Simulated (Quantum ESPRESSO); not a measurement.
# 2H-WSSe, 1 layer, stepped through the field along the normal, part 3 of 4

Wanted: a table for 2H-WSSe, 1 layer against the field along the normal, and what can be fitted to it.

Quantum ESPRESSO 7.5; plane-wave DFT, PBE, GBRV ultrasoft pseudopotentials.

So far. Step 2 (Variable-cell relaxation of the reference):  The last row is no step: it is a fresh SCF in the final cell with a new plane-wave basis, +1 meV from the row before.

### Step 5. Band structure, 0 V/Å

Bands along a path place the edges.

File m0.bands.in:

```
&control
  prefix = 'm0.bands'
  outdir = './out'
  pseudo_dir = './pseudo'
  calculation = 'bands'
  tefield = .true.
  dipfield = .true.
/
&system
  ibrav = 0
  nat = 3
  ntyp = 3
  ecutwfc = 40
  ecutrho = 200
  occupations = 'smearing'
  smearing = 'fd'
  degauss = 0.002
  edir = 3
  emaxpos = 0.97
  eopreg = 0.04
  eamp = 0.0
  nbnd = 19
/
&electrons
  conv_thr = 1e-07
  mixing_beta = 0.4
  electron_maxstep = 120
  mixing_mode = 'local-TF'
/
ATOMIC_SPECIES
  Se  78.9710  se_pbe_v1.uspp.F.UPF
  W   183.8400  w_pbe_v1.2.uspp.F.UPF
  S   32.0600  s_pbe_v1.4.uspp.F.UPF
CELL_PARAMETERS angstrom
  3.22149388300000 0.00000000000000 0.00000000000000
  -1.61074694200000 2.78989554100000 0.00000000000000
  0.00000000000000 0.00000000000000 20.60481280800000
ATOMIC_POSITIONS crystal
  Se  0.333333333300 0.666666666700 0.421149789900
  W   0.000000000000 0.000000000000 0.504593355700
  S   0.333333333300 0.666666666700 0.579513564600
K_POINTS crystal_b
4
  0.0000000000 0.0000000000 0.0000000000 10
  0.5000000000 0.0000000000 0.0000000000 10
  0.3333333333 0.3333333333 0.0000000000 10
  0.0000000000 0.0000000000 0.0000000000 1
```

Started as:

```bash
$ cp -r out/m0.scf.save out/m0.bands.save
$ cp out/m0.scf.xml out/m0.bands.xml
$ OMP_NUM_THREADS=1 mpirun -n 4 pw.x -nk 4 -in m0.bands.in > m0.bands.out
```

The program printed:

```text
[banner, memory and clock lines left out]
Program PWSCF v.7.5 starts

          URL

     Presently no symmetry can be used with electric field

     Atomic positions and unit cell read from directory:
     ./out/m0.bands.save/

     G-vector sticks info

     bravais-lattice index     =            0
     lattice parameter (alat)  =       6.0877  a.u.
     unit-cell volume          =    1249.7137 (a.u.)^3
     number of atoms/cell      =            3
     number of atomic types    =            3
     number of electrons       =        26.00
     number of Kohn-Sham states=           19
     kinetic-energy cutoff     =      40.0000  Ry
     charge density cutoff     =     200.0000  Ry
     Exchange-correlation=  SLA  PW   PBX  PBC
                           (   1   4   3   4   0   0   0)

     celldm(1)=   6.087741  celldm(2)=   0.000000  celldm(3)=   0.000000
     celldm(4)=   0.000000  celldm(5)=   0.000000  celldm(6)=   0.000000

     crystal axes: (cart. coord. in units of alat)
               a(1) = (   1.000000   0.000000   0.000000 )
               a(2) = (  -0.500000   0.866025   0.000000 )
               a(3) = (   0.000000   0.000000   6.396043 )

     reciprocal axes: (cart. coord. in units 2 pi/alat)
               b(1) = (  1.000000  0.577350 -0.000000 )
               b(2) = (  0.000000  1.154701  0.000000 )
               b(3) = (  0.000000 -0.000000  0.156347 )

     PseudoPot. # 1 for Se read from file:
     ./pseudo/se_pbe_v1.uspp.F.UPF
     Pseudo is Ultrasoft + core correction, Zval =  6.0
     Generated by new atomic code, or converted to UPF format
     Using radial grid of  877 points,  6 beta functions with:
                l(1) =   0
                l(2) =   0
                l(3) =   1
                l(4) =   1
                l(5) =   2
                l(6) =   2
     Q(r) pseudized with  8 coefficients,  rinner =    1.300   1.300   1.300
                                                       1.300   1.300

     PseudoPot. # 2 for W  read from file:
     ./pseudo/w_pbe_v1.2.uspp.F.UPF
     Pseudo is Ultrasoft + core correction, Zval = 14.0
     Generated by new atomic code, or converted to UPF format
     Using radial grid of  923 points,  8 beta functions with:
                l(1) =   0
                l(2) =   0
                l(3) =   0
                l(4) =   1
                l(5) =   1
                l(6) =   2
                l(7) =   2
                l(8) =   3
     Q(r) pseudized with  6 coefficients,  rinner =    1.350   1.350   1.350
                                                       1.350   1.350   1.350
                                                       1.350

     PseudoPot. # 3 for S  read from file:
     ./pseudo/s_pbe_v1.4.uspp.F.UPF
     Pseudo is Ultrasoft + core correction, Zval =  6.0
     Generated by new atomic code, or converted to UPF format
     Using radial grid of  907 points,  6 beta functions with:
                l(1) =   0
                l(2) =   0
                l(3) =   1
                l(4) =   1
                l(5) =   2
                l(6) =   2
     Q(r) pseudized with  8 coefficients,  rinner =    1.300   1.300   1.300
                                                       1.300   1.300

     atomic species   valence    mass     pseudopotential
     Se                6.00    78.97100     Se( 1.00)
     W                14.00   183.84000     W ( 1.00)
     S                 6.00    32.06000     S ( 1.00)

     No symmetry found

   Cartesian axes

     site n.     atom                  positions (alat units)
         1        Se     tau(   1) = (  -0.0000000   0.5773503   2.6936921  )
         2        W      tau(   2) = (   0.0000000   0.0000000   3.2274007  )
         3        S      tau(   3) = (  -0.0000000   0.5773503   3.7065936  )

     number of k points=    31  Fermi-Dirac smearing, width (Ry)=  0.0020
                       cart. coord. in units 2pi/alat
        k(    1) = (   0.0000000   0.0000000   0.0000000), wk =   0.0645161
        k(    2) = (   0.0500000   0.0288675   0.0000000), wk =   0.0645161
        k(    3) = (   0.1000000   0.0577350   0.0000000), wk =   0.0645161
        k(    4) = (   0.1500000   0.0866025   0.0000000), wk =   0.0645161
        k(    5) = (   0.2000000   0.1154701   0.0000000), wk =   0.0645161
        k(    6) = (   0.2500000   0.1443376   0.0000000), wk =   0.0645161
        k(    7) = (   0.3000000   0.1732051   0.0000000), wk =   0.0645161
        k(    8) = (   0.3500000   0.2020726   0.0000000), wk =   0.0645161
        k(    9) = (   0.4000000   0.2309401   0.0000000), wk =   0.0645161
        k(   10) = (   0.4500000   0.2598076   0.0000000), wk =   0.0645161
        k(   11) = (   0.5000000   0.2886751   0.0000000), wk =   0.0645161
        k(   12) = (   0.4833333   0.3175426   0.0000000), wk =   0.0645161
        k(   13) = (   0.4666667   0.3464102   0.0000000), wk =   0.0645161
        k(   14) = (   0.4500000   0.3752777   0.0000000), wk =   0.0645161
        k(   15) = (   0.4333333   0.4041452   0.0000000), wk =   0.0645161
        k(   16) = (   0.4166667   0.4330127   0.0000000), wk =   0.0645161
        k(   17) = (   0.4000000   0.4618802   0.0000000), wk =   0.0645161
        k(   18) = (   0.3833333   0.4907477   0.0000000), wk =   0.0645161
        k(   19) = (   0.3666667   0.5196152   0.0000000), wk =   0.0645161
        k(   20) = (   0.3500000   0.5484828   0.0000000), wk =   0.0645161
        k(   21) = (   0.3333333   0.5773503   0.0000000), wk =   0.0645161
        k(   22) = (   0.3000000   0.5196152   0.0000000), wk =   0.0645161
        k(   23) = (   0.2666667   0.4618802   0.0000000), wk =   0.0645161
        k(   24) = (   0.2333333   0.4041452   0.0000000), wk =   0.0645161
        k(   25) = (   0.2000000   0.3464102   0.0000000), wk =   0.0645161
        k(   26) = (   0.1666667   0.2886751   0.0000000), wk =   0.0645161
        k(   27) = (   0.1333333   0.2309401   0.0000000), wk =   0.0645161
        k(   28) = (   0.1000000   0.1732051   0.0000000), wk =   0.0645161
        k(   29) = (   0.0666667   0.1154701   0.0000000), wk =   0.0645161
        k(   30) = (   0.0333333   0.0577350   0.0000000), wk =   0.0645161
        k(   31) = (   0.0000000   0.0000000   0.0000000), wk =   0.0645161

     Dense  grid:    59797 G-vectors     FFT dimensions: (  27,  27, 180)

     Smooth grid:    42769 G-vectors     FFT dimensions: (  25,  25, 160)

     The potential is recalculated from file :
     ./out/m0.bands.save/charge-density

     negative rho (up, down):  6.850E-02 0.000E+00

     Adding external electric field

     Computed dipole along edir(3) :
        Dipole               -0.0693 Ry au,         -0.1761 Debye
        Dipole field         -0.0007 Ry au,

        Potential amp.        0.0521 Ry
        Total length         37.3800 bohr

     Starting wfcs are   21 randomized atomic wfcs

     Band Structure Calculation
     Davidson diagonalization with overlap

     ethr =  3.85E-10,  avg # of iterations = 62.2

     End of band structure calculation

          k = 0.0000 0.0000 0.0000 (  5287 PWs)   bands (ev):

   -74.3732 -38.6221 -38.4621 -38.4621 -15.2075 -13.7076  -6.6573  -3.0095
    -3.0095  -2.6746  -1.5718  -1.5718  -0.5186   2.6093   2.6093   2.8556
     2.8556   3.9278   4.6457

          k = 0.0500 0.0289 0.0000 (  5309 PWs)   bands (ev):

   -74.3728 -38.6210 -38.4696 -38.4638 -15.1673 -13.6892  -6.6074  -3.1507
    -2.9784  -2.7116  -1.6313  -1.5847  -0.5281   2.5482   2.6556   2.6736
     2.8362   4.0166   4.7364

          k = 0.1000 0.0577 0.0000 (  5323 PWs)   bands (ev):

   -74.3718 -38.6172 -38.4907 -38.4689 -15.0485 -13.6350  -6.4615  -3.4809
    -2.8950  -2.8828  -1.7832  -1.6326  -0.5752   2.2765   2.4573   2.6209
     2.9434   4.2058   4.9072

          k = 0.1500 0.0866 0.0000 (  5309 PWs)   bands (ev):

   -74.3703 -38.6112 -38.5231 -38.4765 -14.8571 -13.5480  -6.2337  -3.9048
    -3.1929  -2.8001  -1.9525  -1.7432  -0.7012   1.9166   2.4256   2.4665
     3.1992   4.4612   5.1536

          k = 0.2000 0.1155 0.0000 (  5311 PWs)   bands (ev):

   -74.3684 -38.6035 -38.5639 -38.4861 -14.6030 -13.4337  -5.9566  -4.3622
    -3.5967  -2.7915  -2.0150  -1.9189  -0.9273   1.7030   2.3038   2.5315
     3.4798   4.7889   5.4866

          k = 0.2500 0.1443 0.0000 (  5309 PWs)   bands (ev):

   -74.3662 -38.6088 -38.5949 -38.4968 -14.3010 -13.3000  -5.7186  -4.7667
    -4.0507  -2.9255  -2.1180  -1.9073  -1.2082   1.6741   2.1815   2.7496
     3.7345   5.1840   5.9003

          k = 0.3000 0.1732 0.0000 (  5331 PWs)   bands (ev):

   -74.3641 -38.6536 -38.5866 -38.5074 -13.9719 -13.1578  -5.7622  -4.9122
    -4.4997  -3.1162  -2.2939  -1.7238  -1.4444   1.7929   2.1304   3.0172
     3.9382   5.6137   6.2992

          k = 0.3500 0.2021 0.0000 (  5344 PWs)   bands (ev):

   -74.3621 -38.6936 -38.5790 -38.5171 -13.6446 -13.0208  -6.0995  -4.9907
    -4.7247  -3.2953  -2.4219  -1.5482  -1.5443   2.0054   2.1592   3.2679
     4.0841   5.8118   6.2967

          k = 0.4000 0.2309 0.0000 (  5344 PWs)   bands (ev):

   -74.3606 -38.7251 -38.5730 -38.5245 -13.3577 -12.9049  -6.4582  -5.2879
    -4.6626  -3.4346  -2.5013  -1.4876  -1.4177   2.2465   2.2669   3.4446
     4.1774   5.2882   6.5887

          k = 0.4500 0.2598 0.0000 (  5348 PWs)   bands (ev):

   -74.3596 -38.7454 -38.5690 -38.5294 -13.1572 -12.8262  -6.7168  -5.4908
    -4.6381  -3.5218  -2.5432  -1.3600  -1.3417   2.3394   2.5293   3.5136
     4.2274   4.7454   6.8734

          k = 0.5000 0.2887 0.0000 (  5364 PWs)   bands (ev):

   -74.3593 -38.7524 -38.5677 -38.5313 -13.0847 -12.7981  -6.8110  -5.5609
    -4.6360  -3.5515  -2.5564  -1.3174  -1.2959   2.3791   2.6645   3.5076
     4.2427   4.5219   7.0028

          k = 0.4833 0.3175 0.0000 (  5352 PWs)   bands (ev):

   -74.3592 -38.7513 -38.5675 -38.5331 -13.0783 -12.7943  -6.7943  -5.5654
    -4.6308  -3.5669  -2.5520  -1.5668  -1.1103   2.3665   2.6849   3.5346
     4.1618   4.5636   7.0829

          k = 0.4667 0.3464 0.0000 (  5350 PWs)   bands (ev):

   -74.3591 -38.7483 -38.5672 -38.5389 -13.0595 -12.7832  -6.7446  -5.5798
    -4.6157  -3.6074  -2.5423  -1.8880  -0.9703   2.3307   2.7375   3.6159
     3.9687   4.6637   7.2533

          k = 0.4500 0.3753 0.0000 (  5324 PWs)   bands (ev):

   -74.3589 -38.7435 -38.5664 -38.5480 -13.0294 -12.7655  -6.6630  -5.6059
    -4.5923  -3.6593  -2.5361  -2.2569  -0.8703   2.2706   2.8076   3.7196
     3.7610   4.8006   7.4698

          k = 0.4333 0.4041 0.0000 (  5352 PWs)   bands (ev):

   -74.3587 -38.7370 -38.5657 -38.5611 -12.9901 -12.7426  -6.5517  -5.6452
    -4.5636  -3.7077  -2.6674  -2.5283  -0.7929   2.1812   2.8851   3.4869
     3.9380   4.9594   7.7005

          k = 0.4167 0.4330 0.0000 (  5362 PWs)   bands (ev):

   -74.3585 -38.7288 -38.5765 -38.5646 -12.9444 -12.7162  -6.4139  -5.6974
    -4.5342  -3.7415  -3.0716  -2.5493  -0.7218   2.0612   2.9557   3.2856
     4.1577   5.1268   7.8219

          k = 0.4000 0.4619 0.0000 (  5368 PWs)   bands (ev):

   -74.3582 -38.7191 -38.5936 -38.5635 -12.8959 -12.6885  -6.2545  -5.7584
    -4.5130  -3.7599  -3.4583  -2.5824  -0.6452   1.9162   2.9531   3.2012
     4.3928   5.2927   7.6135

          k = 0.3833 0.4907 0.0000 (  5368 PWs)   bands (ev):

   -74.3580 -38.7081 -38.6113 -38.5625 -12.8489 -12.6620  -6.0824  -5.8197
    -4.5202  -3.8513  -3.7004  -2.6283  -0.5586   1.7589   2.8548   3.2587
     4.6188   5.4512   7.2350

          k = 0.3667 0.5196 0.0000 (  5378 PWs)   bands (ev):

   -74.3577 -38.6965 -38.6287 -38.5617 -12.8085 -12.6395  -5.9322  -5.8514
    -4.5954  -4.0589  -3.7008  -2.6799  -0.4680   1.6094   2.7654   3.3463
     4.8064   5.5992   6.8662

          k = 0.3500 0.5485 0.0000 (  5386 PWs)   bands (ev):

   -74.3576 -38.6853 -38.6437 -38.5613 -12.7803 -12.6240  -5.9327  -5.7448
    -4.7316  -4.1476  -3.6790  -2.7235  -0.3921   1.4963   2.7125   3.4188
     4.9271   5.7233   6.5823

          k = 0.3333 0.5774 0.0000 (  5388 PWs)   bands (ev):

   -74.3575 -38.6794 -38.6510 -38.5612 -12.7697 -12.6182  -5.9455  -5.6862
    -4.8031  -4.1644  -3.6682  -2.7418  -0.3606   1.4525   2.6962   3.4487
     4.9667   5.7746   6.4716

          k = 0.3000 0.5196 0.0000 (  5380 PWs)   bands (ev):

   -74.3578 -38.6925 -38.6312 -38.5621 -12.8216 -12.6446  -5.8913  -5.8220
    -4.5810  -4.1222  -3.7197  -2.6556  -0.4919   1.6146   2.7393   3.3065
     4.8442   5.7474   6.7576

          k = 0.2667 0.4619 0.0000 (  5372 PWs)   bands (ev):

   -74.3586 -38.7007 -38.6015 -38.5653 -12.9934 -12.7252  -5.9734  -5.6386
    -4.4156  -3.8538  -3.8149  -2.4375  -0.7569   1.8520   2.7789   3.0133
     4.6023   5.9542   7.2362

          k = 0.2333 0.4041 0.0000 (  5360 PWs)   bands (ev):

   -74.3601 -38.6929 -38.5717 -38.5710 -13.2809 -12.8524  -5.9073  -5.2506
    -4.5397  -3.8870  -3.3385  -2.1814  -0.9657   1.7644   2.6822   2.8775
     4.4038   6.3672   7.0073

          k = 0.2000 0.3464 0.0000 (  5330 PWs)   bands (ev):

   -74.3621 -38.6687 -38.5789 -38.5438 -13.6466 -13.0113  -5.6749  -4.8006
    -4.7231  -3.8580  -2.8211  -1.9604  -1.0618   1.5155   2.4817   2.7575
     4.2622   6.2359   6.9262

          k = 0.1667 0.2887 0.0000 (  5318 PWs)   bands (ev):

   -74.3645 -38.6312 -38.5883 -38.5193 -14.0409 -13.1835  -5.4861  -4.9580
    -4.1456  -3.6848  -2.4128  -1.8048  -1.0726   1.4288   2.2695   2.5830
     4.0674   5.6081   6.2949

          k = 0.1333 0.2309 0.0000 (  5316 PWs)   bands (ev):

   -74.3670 -38.5984 -38.5857 -38.4990 -14.4189 -13.3508  -5.7454  -4.6104
    -3.6780  -3.2706  -2.2770  -1.6654  -0.9687   1.5444   2.2050   2.4213
     3.7649   5.0606   5.7441

          k = 0.1000 0.1732 0.0000 (  5326 PWs)   bands (ev):

   -74.3694 -38.6078 -38.5394 -38.4831 -14.7459 -13.4976  -6.1013  -4.1010
    -3.3124  -2.8604  -2.2348  -1.5869  -0.7627   1.7880   2.3442   2.3504
     3.3913   4.6161   5.3007

          k = 0.0667 0.1155 0.0000 (  5312 PWs)   bands (ev):

   -74.3714 -38.6154 -38.4991 -38.4715 -14.9967 -13.6113  -6.3982  -3.5998
    -2.9785  -2.8472  -1.9247  -1.5808  -0.5997   2.1685   2.3976   2.5697
     3.0306   4.2800   4.9748

          k = 0.0333 0.0577 0.0000 (  5313 PWs)   bands (ev):

   -74.3727 -38.6206 -38.4720 -38.4644 -15.1540 -13.6831  -6.5908  -3.1921
    -2.9693  -2.7271  -1.6578  -1.5818  -0.5319   2.5319   2.6102   2.6748
     2.8353   4.0415   4.7596

          k = 0.0000 0.0000 0.0000 (  5287 PWs)   bands (ev):

   -74.3732 -38.6221 -38.4621 -38.4621 -15.2075 -13.7076  -6.6573  -3.0095
    -3.0095  -2.6746  -1.5718  -1.5718  -0.5186   2.6093   2.6093   2.8556
     2.8556   3.9278   4.6457

     XML data file, pseudopotentials, collected wavefunctions

                                        0.00s GPU  (     598 calls)
```

Run time: 16 s. Hardware: 4 MPI ranks of Arm Neoverse V2, shared host; peak memory 0.33 GiB; 64 s of CPU time.

Band numbers count within the set of bands kept for display. Electronic bands along the path, in eV, zero at the highest filled level of the SCF mesh; v1 is the highest filled band, c1 the lowest empty one:

```csv
point,v4,v3,v2,v1,c1,c2,c3,c4
Γ,-2.31,-1.21,-1.21,-0.16,2.97,2.97,3.22,3.22
halfway,-2.56,-1.76,-1.55,-0.85,2.03,2.54,3.11,4.10
M,-3.19,-2.20,-0.96,-0.94,2.74,3.03,3.87,4.60
halfway,-3.38,-2.71,-2.19,-0.36,2.42,3.32,3.65,4.52
K,-3.80,-3.31,-2.38,0.00,1.81,3.06,3.81,5.33
halfway,-3.32,-2.05,-1.44,-0.71,1.79,2.63,2.94,4.43
Γ,-2.31,-1.21,-1.21,-0.16,2.97,2.97,3.22,3.22
```

Along this path the valence top lies at K and the conduction bottom between K and Γ.

### Step 6. Ground state, 0.05 V/Å

File m1.scf.in:

```
&control
  prefix = 'm1.scf'
  outdir = './out'
  pseudo_dir = './pseudo'
  calculation = 'scf'
  tprnfor = .true.
  tefield = .true.
  dipfield = .true.
/
&system
  ibrav = 0
  nat = 3
  ntyp = 3
  ecutwfc = 40
  ecutrho = 200
  occupations = 'smearing'
  smearing = 'fd'
  degauss = 0.002
  edir = 3
  emaxpos = 0.97
  eopreg = 0.04
  eamp = 0.00097235
  nbnd = 19
/
&electrons
  conv_thr = 1e-09
  mixing_beta = 0.4
  electron_maxstep = 120
  mixing_mode = 'plain'
  startingpot = 'file'
/
ATOMIC_SPECIES
  Se  78.9710  se_pbe_v1.uspp.F.UPF
  W   183.8400  w_pbe_v1.2.uspp.F.UPF
  S   32.0600  s_pbe_v1.4.uspp.F.UPF
CELL_PARAMETERS angstrom
  3.22149388300000 0.00000000000000 0.00000000000000
  -1.61074694200000 2.78989554100000 0.00000000000000
  0.00000000000000 0.00000000000000 20.60481280800000
ATOMIC_POSITIONS crystal
  Se  0.333333333300 0.666666666700 0.421149789900
  W   0.000000000000 0.000000000000 0.504593355700
  S   0.333333333300 0.666666666700 0.579513564600
K_POINTS automatic
  12 12 1 0 0 0
```

Started as:

```bash
$ cp -r out/m0.scf.save out/m1.scf.save
$ OMP_NUM_THREADS=1 mpirun -n 4 pw.x -nk 4 -in m1.scf.in > m1.scf.out
```

The program printed:

```text
[banner, memory and clock lines left out]
Program PWSCF v.7.5 starts
[...]
number of electrons       =        26.00
     number of Kohn-Sham states=           19
     kinetic-energy cutoff     =      40.0000  Ry
     charge density cutoff     =     200.0000  Ry
[...]
number of k points=    74  Fermi-Dirac smearing, width (Ry)=  0.0020
[...]
Dense  grid:    59797 G-vectors     FFT dimensions: (  27,  27, 180)
[...]
The initial density is read from file :
[...]
negative rho (up, down):  6.850E-02 0.000E+00
[...]
Starting wfcs are   21 randomized atomic wfcs
[...]
negative rho (up, down):  6.853E-02 0.000E+00
[...]
estimated scf accuracy    <       0.00219340 Ry
[...]
negative rho (up, down):  6.853E-02 0.000E+00
[...]
estimated scf accuracy    <       0.02529679 Ry
[...]
negative rho (up, down):  6.853E-02 0.000E+00
[...]
estimated scf accuracy    <       0.00000738 Ry
[...]
negative rho (up, down):  6.852E-02 0.000E+00
[...]
estimated scf accuracy    <       0.00000297 Ry
[...]
negative rho (up, down):  6.851E-02 0.000E+00
[...]
estimated scf accuracy    <       0.00000032 Ry
[...]
negative rho (up, down):  6.850E-02 0.000E+00
[...]
estimated scf accuracy    <       0.00000007 Ry
[...]
negative rho (up, down):  6.850E-02 0.000E+00
[...]
Computed dipole along edir(3) :
        Dipole               -0.0441 Ry au,         -0.1120 Debye
        Dipole field         -0.0004 Ry au,
        E field amplitude [Ha a.u.]:  9.7235E-04
        Potential amp.        0.1058 Ry
        Total length         37.3800 bohr
[...]
the Fermi energy is     0.3338 ev
!    total energy              =    -226.98671509 Ry
     estimated scf accuracy    <          9.0E-10 Ry
     smearing contrib. (-TS)   =      -0.00000000 Ry
     internal energy E=F+TS    =    -226.98671509 Ry
[...]
one-electron contribution =   -1114.08609560 Ry
     hartree contribution      =     557.04029325 Ry
     xc contribution           =     -79.47138131 Ry
     ewald contribution        =     409.53036332 Ry
     electric field correction =       0.00010525 Ry
     convergence has been achieved in   7 iterations
     negative rho (up, down):  6.850E-02 0.000E+00
[...]
Total force =     0.006439     Total SCF correction =     0.000024
[...]
```

The job ended after 32 s (4 MPI ranks; peak memory 0.51 GiB; 2.1 min of CPU time).

Read from the output:

- free energy: -3088.3116 eV
- Fermi energy: 0.3338 eV
- dipole along the normal: -0.02332 e·Å
- valence top, on the run's zero: -0.3560 eV
- conduction bottom, on the run's zero: 1.432 eV
- gap by band count: 1.788 eV

[end of part 3 of 4]

[Logs are printed without paths, hosts, clocks, repeated set-up lines and the standing remarks that a program may print on its own settings, such as how far it seeks lower states.]

[Hosts, paths, dates, database ids (printed as entryN), source tags and the programs' standing remarks are cut or masked in the printed files.]

[Maps of the electrostatic potential energy from the unnamed code leave out the sawtooth potential of an applied field or a dipole correction, so their vacuum need not be flat; planar profiles and work functions include it.]
